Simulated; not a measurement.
## Stack of 1T-SnSe2 under alpha-Ga2Se3 ferroelectric layer, shifted by two thirds of the diagonal in a perpendicular field

Wanted: the out-of-plane response of the stack of 1T-SnSe2 under alpha-Ga2Se3 ferroelectric layer, shifted by two thirds of the diagonal. A positive field points along +c.

Method: plane-wave DFT, PBE-D3(BJ), built-in PAW.

## Step 1: The starting structure

The cell holds 8 atoms: 5 Se, 1 Sn and 2 Ga. Cell: a = 3.855 Å, b = 3.855 Å, c = 54.581 Å, α = 90.0°, β = 90.0°, γ = 120.0°. Regions: layer 1: 1T-SnSe2, 3 atoms (2 Se and 1 Sn); layer 2: alpha-Ga2Se3 ferroelectric layer, 5 atoms (3 Se and 2 Ga). Vacuum lies along c.

## Step 2: Relaxing the slab

The starting cell is a guess, so the in-plane lattice and the atoms are relaxed first, with the slab cut off from its images along the normal.

The input, input.yaml:

```yaml
crystal:
  lattice:
    - [3.855, 0.0, 0.0]
    - [-1.9275, 3.3385279316, 0.0]
    - [0.0, 0.0, 54.58063749]
  atoms:
    - { symbol: Se, position: [0.6666666667, 0.3333333333, 0.3920804334] }
    - { symbol: Sn, position: [0.0, 0.0, 0.4114141123] }
    - { symbol: Se, position: [0.3333333333, 0.6666666667, 0.4307477913] }
    - { symbol: Se, position: [0.6666666667, 0.3333333333, 0.4875444896] }
    - { symbol: Ga, position: [0.0, 0.0, 0.5102543019] }
    - { symbol: Se, position: [0.0, 0.0, 0.5545923696] }
    - { symbol: Ga, position: [0.3333333333, 0.6666666667, 0.5850176721] }
    - { symbol: Se, position: [0.6666666667, 0.3333333333, 0.6079195666] }
  periodic: [true, true, false]
kpoints:
  mp_grid: { grid: [12, 12, 1] }
hamiltonian:
  xc: pbe
  dispersion: d3bj
scf:
  occupations: { method: fermi_dirac, width: 0.05 }
  convergence: { dr2_threshold: 1.0e-09 }
relax:
  f_tol: 0.004
  max_steps: 90
  cell: {}
output:
  write_potential: true
  write_density: true
  volumetric_format: npy
```

The run is started by

```console
$ dft run input.yaml --threads 4 --pin off --max-ram 6144MiB --backend cpu --events-out ev --progress --plain --runs-dir out
```

Numbers of over 12 decimals in the logs are rounded to 6 here.

What it wrote:

```text
Warning: relax.cell: scf.convergence.dr2_threshold = 1e-9 eV is looser than the 1.68635425795e-10 eV advised for a relaxation that steers and ends on the stress (1e-10 eV for each atom of the cell: 8, times the square of relax.cell.stress_2d_tol = 0.05 N/m over 21.8 Å (the atoms' height at the walk's start and 5 Å past either face), 2.296e-2 GPa, over a crystal's default 0.05). What an SCF threshold leaves in a stress goes as its square root, and in the free energy as the threshold itself, and one threshold admits the most on a small cell: [figures from the program's tests cut] Set scf.convergence.dr2_threshold to 1.68635425795e-10 eV or tighter. [rest of the remark cut]
Engine: dft, x86_64-unknown-linux-gnu
Pseudopotentials: kind: paw
Pseudopotential: Se, paw, valence charge 16, recommended cutoff 420 eV (normal), Se.paw
Pseudopotential: Sn, paw, valence charge 14, recommended cutoff 420 eV (normal), Sn.paw
Pseudopotential: Ga, paw, valence charge 13, recommended cutoff 420 eV (normal), Ga.paw
Functional definition: PBE
  parameter kappa = 0.804
  parameter beta = 0.066725
  exchange = pbe_x(kappa = kappa, mu = beta*pi^2/3)
  correlation = pbe_c(beta = beta)
Crystal: 8 atoms, lattice volume = 702.454 Å³
Basis set: ecut = 420 eV, 13779 PW (Γ), exchange–correlation on 54×54×750 points (8 copies of the dense FFT grid, shifted against one another)
Bands: 72, of which v1, the nominal top of the filled ones, is band 60 counted from 1 (59 counted from 0)
Symmetry: 6 space group operations
Space group: P3m1 (ITA 156), of the structure as read, at distance tolerance 8.9e-5 Å
k-points: 19 of 144 (time reversal used)
Non-local potential: Se, projectors of the file, l = 0: 2, l = 1: 2, l = 2: 3, l = 3: 1
Non-local potential: Sn, projectors of the file, l = 0: 2, l = 1: 2, l = 2: 2, l = 3: 2
Non-local potential: Ga, projectors of the file, l = 0: 2, l = 1: 2, l = 2: 3, l = 3: 1
PAW form: soft (Blöchl's): semilocal exchange-correlation on the pseudo side does not see the compensation charge
PAW one-centre angular grid: Se, 590 points (default); XC on 64 Gauss nodes
PAW one-centre angular grid: Sn, 590 points (default); XC on 64 Gauss nodes
PAW one-centre angular grid: Ga, 590 points (default); XC on 64 Gauss nodes
Initial density: superposition of atomic densities (neutral atoms: chi_scale 0, normalization atom), corrected by the library's trained network
Initial wavefunctions: pseudopotential atomic-orbital guess
Functional: x = pbe(κ = 0.804, μ = 0.219515), c = pbe(β = 0.066725)
SCF iter   1: F=—  HF=-40938.491630 eV  |F-HF|=—  |Δ(HF+E_count)|=         —  Δρ=1.62e-3  dr2=2.72e-1  ethr=1.77e-3  ⟨swp⟩=14.3  Hψ=7720  notcnv=0  defer=32
preconditioner: auto → Resta (q_TF=auto, 2.032 Å⁻¹)  ε∞=1.6  [insulator: Δε(μ)=0.558 eV  Ē_g=15.049 eV  σ=0.050 eV  W_gap=0.99  n_scr=112 (ndim 8)  ℏωp=11.7 eV  f_vac=0.721  D(μ)=0.01/eV (n_scr^D=0)  ε∞_Penn≈1.6  vacuum switching on, ρ_ref=1.6e-2 e/Å³]
SCF iter   2: F=—  HF=-40938.770940 eV  |F-HF|=—  |Δ(HF+E_count)|=   2.79e-1  Δρ=6.03e-3  dr2=1.72e1  ethr=2.27e-4  ⟨swp⟩=4.6  Hψ=2527  notcnv=0  defer=104  recentre
preconditioner: auto → LDOS  [metal: Δε(μ)=0.032 eV  Ē_g=12.827 eV  σ=0.050 eV  W_gap=0.16  n_scr=112 (ndim 8)  ℏωp=10.9 eV  f_vac=0.721  D(μ)=4.31/eV (n_scr^D=18)  β→1.0]
SCF iter   3: F=—  HF=-40938.480731 eV  |F-HF|=—  |Δ(HF+E_count)|=   2.90e-1  Δρ=1.22e-3  dr2=1.78e-1  ethr=2.27e-4  ⟨swp⟩=4.2  Hψ=2101  notcnv=0  defer=99
SCF iter   4: F=—  HF=-40938.469727 eV  |F-HF|=—  |Δ(HF+E_count)|=   1.10e-2  Δρ=8.19e-4  dr2=6.76e-2  ethr=1.48e-4  ⟨swp⟩=1.9  Hψ=1783  notcnv=0  defer=104
SCF iter   5: F=—  HF=-40938.464087 eV  |F-HF|=—  |Δ(HF+E_count)|=   5.64e-3  Δρ=2.19e-4  dr2=1.58e-3  ethr=5.64e-5  ⟨swp⟩=2.7  Hψ=1730  notcnv=0  defer=104
SCF iter   6: F=—  HF=-40938.464275 eV  |F-HF|=—  |Δ(HF+E_count)|=   1.88e-4  Δρ=1.52e-4  dr2=7.68e-4  ethr=1.31e-6  ⟨swp⟩=3.2  Hψ=2805  notcnv=0  defer=105
SCF iter   7: F=—  HF=-40938.464250 eV  |F-HF|=—  |Δ(HF+E_count)|=   2.55e-5  Δρ=8.36e-5  dr2=7.79e-4  ethr=6.40e-7  ⟨swp⟩=2.9  Hψ=1865  notcnv=0  defer=105
SCF iter   8: F=—  HF=-40938.464235 eV  |F-HF|=—  |Δ(HF+E_count)|=   1.50e-5  Δρ=4.39e-5  dr2=2.29e-4  ethr=6.40e-7  ⟨swp⟩=2.5  Hψ=1573  notcnv=0  defer=105
SCF iter   9: F=—  HF=-40938.464210 eV  |F-HF|=—  |Δ(HF+E_count)|=   2.44e-5  Δρ=2.39e-5  dr2=2.08e-5  ethr=1.91e-7  ⟨swp⟩=2.7  Hψ=1596  notcnv=0  defer=105
SCF iter  10: F=—  HF=-40938.464173 eV  |F-HF|=—  |Δ(HF+E_count)|=   3.69e-5  Δρ=1.34e-5  dr2=2.92e-6  ethr=1.73e-8  ⟨swp⟩=3.0  Hψ=2450  notcnv=0  defer=105
SCF iter  11: F=—  HF=-40938.464147 eV  |F-HF|=—  |Δ(HF+E_count)|=   2.60e-5  Δρ=3.64e-6  dr2=3.64e-7  ethr=2.43e-9  ⟨swp⟩=3.2  Hψ=2407  notcnv=0  defer=105
SCF iter  12: F=—  HF=-40938.464147 eV  |F-HF|=—  |Δ(HF+E_count)|=   2.59e-8  Δρ=1.38e-6  dr2=4.22e-8  ethr=3.03e-10  ⟨swp⟩=3.1  Hψ=2422  notcnv=0  defer=105
SCF iter  13: F=—  HF=-40938.464147 eV  |F-HF|=—  |Δ(HF+E_count)|=   2.16e-9  Δρ=5.52e-7  dr2=3.63e-9  ethr=3.52e-11  ⟨swp⟩=3.1  Hψ=2341  notcnv=0  defer=105
SCF iter  14: F=-40938.464147 eV  HF=-40938.464147 eV  |F-HF|=2.31e-9  |Δ(HF+E_count)|=   4.68e-9  Δρ=2.21e-7  dr2=3.19e-10  ethr=1.00e-12  ⟨swp⟩=12.3  Hψ=10113  notcnv=0
SCF 1 converged in 14 iterations: F = -40938.464147 eV  dr2 = 3.19e-10
  greatest PAW one-centre occupation: 1.000 electrons in one spin orbital (limit 2), on the Se atom at site 2 (counted from 0), in its partial waves of l = 2
relax step   1: F+E_penalty+E_count = -40938.46414737 eV  Δ(F+E_penalty+E_count) = +0.000e0 eV  max|allowed force component| = 5.358e0 eV/Å  Δτ_max = 0.0000 Å  P = +15.966 N/m  Ω = 702.454 Å³  fix = [c, alpha, beta]  reactions: c +0.000 N/m  (14 SCF iters, accepted)
Crystal: 8 atoms, lattice volume = 709.837 Å³
Basis set: ecut = 420 eV, 14007 PW (Γ), exchange–correlation on 54×54×750 points (8 copies of the dense FFT grid, shifted against one another)
Initial density: handed on by an earlier stage of this run
Initial wavefunctions: those handed on with the density
iter 1 solved again at ethr=7.61e-5 eV; its pass at ethr=3.10e-3 eV (dr2=9.13e-2 eV) is discarded
SCF iter   1: F=—  HF=-40940.281943 eV  |F-HF|=—  |Δ(HF+E_count)|=         —  Δρ=3.16e-3  dr2=8.95e-2  ethr=7.61e-5  ⟨swp⟩=5.1  Hψ=7504  notcnv=0  defer=4
preconditioner: auto → LDOS  [insulator: Δε(μ)=0.364 eV  Ē_g=12.941 eV  σ=0.050 eV  W_gap=0.92  n_scr=112 (ndim 8)  ℏωp=10.8 eV  f_vac=0.718  D(μ)=0.06/eV (n_scr^D=2)  ε∞_Penn≈1.7  β→1.0]
SCF iter   2: F=—  HF=-40940.294444 eV  |F-HF|=—  |Δ(HF+E_count)|=   1.25e-2  Δρ=1.77e-3  dr2=1.21e-1  ethr=7.46e-5  ⟨swp⟩=5.3  Hψ=3916  notcnv=0  defer=30
[...]
relax step   5: F+E_penalty+E_count = -40941.48304492 eV  Δ(F+E_penalty+E_count) = -1.041e-2 eV  max|allowed force component| = 8.112e-2 eV/Å  Δτ_max = 0.1925 Å  P = -0.523 N/m  Ω = 687.778 Å³  energy of the carried Pulay correction = +1.082e-3 eV  fix = [c, alpha, beta]  reactions: c -0.000 N/m  (11 SCF iters, accepted)
[...]
relax step   6: F+E_penalty+E_count = -40941.46206176 eV  Δ(F+E_penalty+E_count) = +2.098e-2 eV  max|allowed force component| = 5.960e-1 eV/Å  Δτ_max = 0.0568 Å  P = -0.568 N/m  Ω = 685.737 Å³  energy of the carried Pulay correction = +1.234e-3 eV  fix = [c, alpha, beta]  (11 SCF iters, rejected (line search))
[...]
relax step   7: F+E_penalty+E_count = -40941.48533516 eV  Δ(F+E_penalty+E_count) = -2.290e-3 eV  max|allowed force component| = 4.195e-2 eV/Å  Δτ_max = 0.0272 Å  P = -0.203 N/m  Ω = 684.843 Å³  energy of the carried Pulay correction = +1.301e-3 eV  fix = [c, alpha, beta]  reactions: c -0.000 N/m  (11 SCF iters, accepted)
[...]
relax step   8: F+E_penalty+E_count = -40941.48583180 eV  Δ(F+E_penalty+E_count) = -4.966e-4 eV  max|allowed force component| = 2.286e-2 eV/Å  Δτ_max = 0.0261 Å  P = +0.014 N/m  Ω = 684.369 Å³  energy of the carried Pulay correction = +1.336e-3 eV  fix = [c, alpha, beta]  reactions: c +0.000 N/m  (9 SCF iters, accepted)
[...]
relax step   9: F+E_penalty+E_count = -40941.48589503 eV  Δ(F+E_penalty+E_count) = -6.323e-5 eV  max|allowed force component| = 9.673e-4 eV/Å  Δτ_max = 0.0022 Å  P = -0.002 N/m  Ω = 684.455 Å³  energy of the carried Pulay correction = +1.330e-3 eV  fix = [c, alpha, beta]  reactions: c -0.000 N/m  (7 SCF iters, accepted)
Initial wavefunctions: pseudopotential atomic-orbital guess (no wavefunctions were taken with the density)
iter 1 solved again at ethr=4.75e-7 eV; its pass at ethr=3.10e-3 eV (dr2=5.70e-4 eV) is discarded
SCF iter   1: F=—  HF=-40941.484966 eV  |F-HF|=—  |Δ(HF+E_count)|=         —  Δρ=1.32e-5  dr2=3.15e-7  ethr=4.75e-7  ⟨swp⟩=5.9  Hψ=12138  notcnv=0
eigensolver tolerance schedule: the retry pair's looser diagonalisation over-reported the residual by 1810.21 of it (diagonalisation noise at 0.38 of the residual, at the tolerance the schedule requests for it); recorded, not acted on — ethr = c·dr2/N_el stays at c = 1.0e-1
preconditioner: auto → LDOS  [metal: Δε(μ)=0.114 eV  Ē_g=14.749 eV  σ=0.050 eV  W_gap=0.47  n_scr=112 (ndim 8)  ℏωp=11.9 eV  f_vac=0.708  D(μ)=0.65/eV (n_scr^D=6)  β→1.0]
SCF iter   2: F=—  HF=-40941.484922 eV  |F-HF|=—  |Δ(HF+E_count)|=   4.41e-5  Δρ=1.12e-5  dr2=5.44e-7  ethr=2.62e-10  ⟨swp⟩=4.9  Hψ=4343  notcnv=0
SCF iter   3: F=—  HF=-40941.484921 eV  |F-HF|=—  |Δ(HF+E_count)|=   5.49e-7  Δρ=3.88e-6  dr2=1.16e-7  ethr=2.62e-10  ⟨swp⟩=2.9  Hψ=2705  notcnv=0
SCF iter   4: F=—  HF=-40941.484921 eV  |F-HF|=—  |Δ(HF+E_count)|=   8.39e-8  Δρ=8.31e-7  dr2=8.53e-9  ethr=9.64e-11  ⟨swp⟩=3.0  Hψ=2493  notcnv=0
SCF iter   5: F=—  HF=-40941.484921 eV  |F-HF|=—  |Δ(HF+E_count)|=   3.89e-9  Δρ=2.09e-7  dr2=1.55e-9  ethr=7.10e-12  ⟨swp⟩=2.8  Hψ=2940  notcnv=0
SCF iter   6: F=-40941.484921 eV  HF=-40941.484921 eV  |F-HF|=4.51e-10  |Δ(HF+E_count)|=  3.13e-10  Δρ=8.87e-8  dr2=2.06e-10  ethr=1.00e-12  ⟨swp⟩=16.5  Hψ=10323  notcnv=0
SCF 10 converged in 6 iterations: F = -40941.484921 eV  dr2 = 2.06e-10
relax step  10: F+E_penalty+E_count = -40941.48492092 eV  Δ(F+E_penalty+E_count) = +9.741e-4 eV  max|allowed force component| = 9.719e-4 eV/Å  Δτ_max = 0.0000 Å  P = -0.019 N/m  Ω = 684.455 Å³  fix = [c, alpha, beta]  reactions: c -0.000 N/m  stress off target by 1.89e-2 N/m on what of the cell is left free  SCF on the basis re-selected at this cell (its energy is not comparable with the rows above)  (6 SCF iters)
basis re-selected at this cell: Δ(F+E_penalty+E_count) = +9.741e-4 eV, ΔP = -0.017 N/m vs the last step (what re-selecting the basis moved, of the pressure what is left beyond the Pulay correction that the steps carried, after the strain that the cell walked since its last selection, with what the two solves' SCF thresholds leave and, on support functions, any second-order correction that the steps lacked; it is no m [...]
WARN: The output density's exchange-correlation potential varies sharply where the density is thin. Do not read a vacuum level from v_tot or v_xc, or from such a field of the output density. On a cell that repeats whose density bears no net charge and no dipole along the vacuum's axis use v_es (v_loc + v_h of the components); under efield.dipole_correction with no amplitude use v_es + v_field, which holds any externa [...]
SCF converged after 6 iterations
Free energy (F): -40941.484921 eV
Harris-Foulkes:  -40941.484921 eV  (|F-HF|=4.51e-10)
Internal energy: -40941.479074 eV  (E = F + TS)
E sigma→0 (E₀):  -40941.481997 eV
Entropy (-TS):   -0.005847 eV (-0.731 meV/atom)
Fermi energy:    -5.566516 eV
--- Per-component energies (eV) ---
  E_band       = -3774.816501
  E_kinetic    = 1010.672070
  E_local      = -915492.751965  (includes V_loc(G=0)·N_el)
  E_nonlocal   = -2156.441262
  E_hartree    = 456830.961929
  E_xc         = -1038.973030
  E_vxc        = -699.750562  (∫ρ·V_xc dr)
  E_paw        = -17679.900629  (= ΣΔE_a)
  E_vpaw       = -98.459590  (= ΣTr[D̂ρ^β])
  E_aug_tail   = -0.003252  (compensation charges beyond the density's cutoff)
  E_ewald      = 437587.308363
  E_disp       = -2.351298  (pairwise vdW)
  E_smearing   = -0.005847  (= −TS)
  E_closure    = -0.000000  (closes the sum)
  Σ components = -40941.484921   (vs F -40941.484921, Δ=0.00e0)
--- Forces (eV/Å), atoms counted from 1 ---
  atom   1  Se    -0.00000000    -0.00000000     0.00014364
  atom   2  Sn     0.00000000    -0.00000000    -0.00094208
  atom   3  Se     0.00000000     0.00000000     0.00078435
  atom   4  Se    -0.00000000     0.00000000     0.00007445
  atom   5  Ga     0.00000000     0.00000000    -0.00094902
  atom   6  Se    -0.00000000    -0.00000000     0.00097194
  atom   7  Ga     0.00000000     0.00000000    -0.00071385
  atom   8  Se     0.00000000     0.00000000     0.00063060
  max |Σ_I F_I| component: 3.94e-8 eV/Å
--- 2D stress c σ (N/m, compression-positive) ---
       -0.018927       0.000000       0.000000
        0.000000      -0.018927      -0.000000
        0.000000      -0.000000      -0.000000
  P = ½ c Tr σ = -0.0189 N/m
--- Band table (eV; the first three rows and the last of 19) ---
  k-point 0: bands = [... 56 lower, -6.0023, -6.0023, -5.8691, -5.8691, -4.8772, -4.0871, -3.6355, -3.1277, ... 8 higher]
  k-point 1: bands = [... 56 lower, -6.3354, -6.3009, -6.0728, -5.7083, -4.3843, -3.8524, -3.2284, -2.6931, ... 8 higher]
  k-point 2: bands = [... 56 lower, -6.6614, -6.5411, -6.3372, -5.6583, -4.0916, -3.5827, -2.9232, -2.3254, ... 8 higher]
  k-point 18: bands = [... 56 lower, -7.6586, -7.3087, -7.1510, -6.1527, -4.6559, -3.6351, -3.0471, -1.6675, ... 8 higher]
  the weakly bound empty levels are not read free of the cell's end (no_gap_told)
--- Relaxed structure (9 steps of the walk, 8 accepted, 1 SCFs on fresh bases) ---
  F+E_penalty+E_count = -40941.48492092 eV   max|allowed force component| = 9.719e-4 eV/Å   (the final SCF, on the basis selected at the relaxed cell)
  cell:  # Å, volume = 684.4554 Å³
    - [3.805292, 0.0, 0]
    - [-1.902646, 3.295479, 0]
    - [0, 0, 54.58063749]
  atoms:
    - { symbol: Se, position: [0.666667, 0.333333, 0.378654] }
    - { symbol: Sn, position: [-2.2551405187698646e-17, -1.8503717076816983e-17, 0.408050] }
    - { symbol: Se, position: [0.333333, 0.666667, 0.437506] }
    - { symbol: Se, position: [0.666667, 0.333333, 0.492355] }
    - { symbol: Ga, position: [-2.2551405187698492e-17, -1.850371707681668e-17, 0.513221] }
    - { symbol: Se, position: [-2.2551405187698492e-17, -1.850371707681668e-17, 0.556236] }
    - { symbol: Ga, position: [0.333333, 0.666667, 0.585289] }
    - { symbol: Se, position: [0.666667, 0.333333, 0.608261] }
```

It took 11 min on 4 threads of Intel Xeon at 2.50GHz (Skylake/Cascade Lake), shared host; peak memory 1.9 GiB; 32 min of CPU time.

Step by step:

```tsv
step	energy less that of the first step (eV)	largest force component (eV/Å)	volume (Å³)
1	0.0000	5.3579	702.45
2	-1.7973	3.3041	709.84
3	-2.7408	1.4306	705.11
4	-3.0085	0.1742	689.10
5	-3.0189	0.0811	687.78
6	-2.9979	0.5960	685.74
7	-3.0212	0.0419	684.84
8	-3.0217	0.0229	684.37
9	-3.0217	0.0010	684.46
10*	-3.0208	0.0010	684.46
```

Relaxation steps marked * repeat the geometry before them on a plane-wave basis chosen anew for their cell, so energy and pressure can jump there. Relaxation step 6 was tried and not accepted.

The run keeps the 6 symmetry operations that it works with, so distortions that break them were not tested.

```tsv
cell as run	before	after	change
a (Å)	3.855	3.805	-1.3 %
b (Å)	3.855	3.805	-1.3 %
```

The atoms that moved most (Å, along periodic axes as changes of fractional coordinates times the final cell, across vacuum about the mean position):

```tsv
atom	dx	dy	dz	length
Se1	0.000	0.000	-0.733	0.733
Se3	0.000	0.000	0.369	0.369
Se4	0.000	0.000	0.263	0.263
Sn2	0.000	0.000	-0.184	0.184
Ga5	0.000	0.000	0.162	0.162
Se6	0.000	0.000	0.090	0.090
Se8	0.000	0.000	0.019	0.019
Ga7	0.000	0.000	0.015	0.015
```

Final coordinates:

```cif
data_structure
_symmetry_space_group_name_H-M 'P 1'
_symmetry_Int_Tables_number 1
_cell_length_a 3.8053
_cell_length_b 3.8053
_cell_length_c 54.5806
_cell_angle_alpha 90.000
_cell_angle_beta 90.000
_cell_angle_gamma 120.000
_cell_volume 684.46
loop_
_atom_site_label
_atom_site_type_symbol
_atom_site_fract_x
_atom_site_fract_y
_atom_site_fract_z
_atom_site_occupancy
Se1 Se 0.66667 0.33333 0.37865 1
Sn2 Sn 0.00000 0.00000 0.40805 1
Se3 Se 0.33333 0.66667 0.43751 1
Se4 Se 0.66667 0.33333 0.49235 1
Ga5 Ga 0.00000 0.00000 0.51322 1
Se6 Se 0.00000 0.00000 0.55624 1
Ga7 Ga 0.33333 0.66667 0.58529 1
Se8 Se 0.66667 0.33333 0.60826 1
```

Numbers from this step:

- energy at zero smearing: -40941.4820 eV

The lattice constant a goes from 3.855 to 3.805 Å.

(Continued in part 2 of 2.)

[Logs are printed without paths, hosts, clocks, repeated set-up lines and the standing remarks that a program may print on its own settings, such as how far it seeks lower states.]

[Hosts, paths, dates, database ids (printed as entryN), source tags and the programs' standing remarks are cut or masked in the printed files.]

[Maps of the electrostatic potential energy from the program leave out the sawtooth potential of an applied field or a dipole correction, so their vacuum need not be flat; planar profiles and work functions include it.]
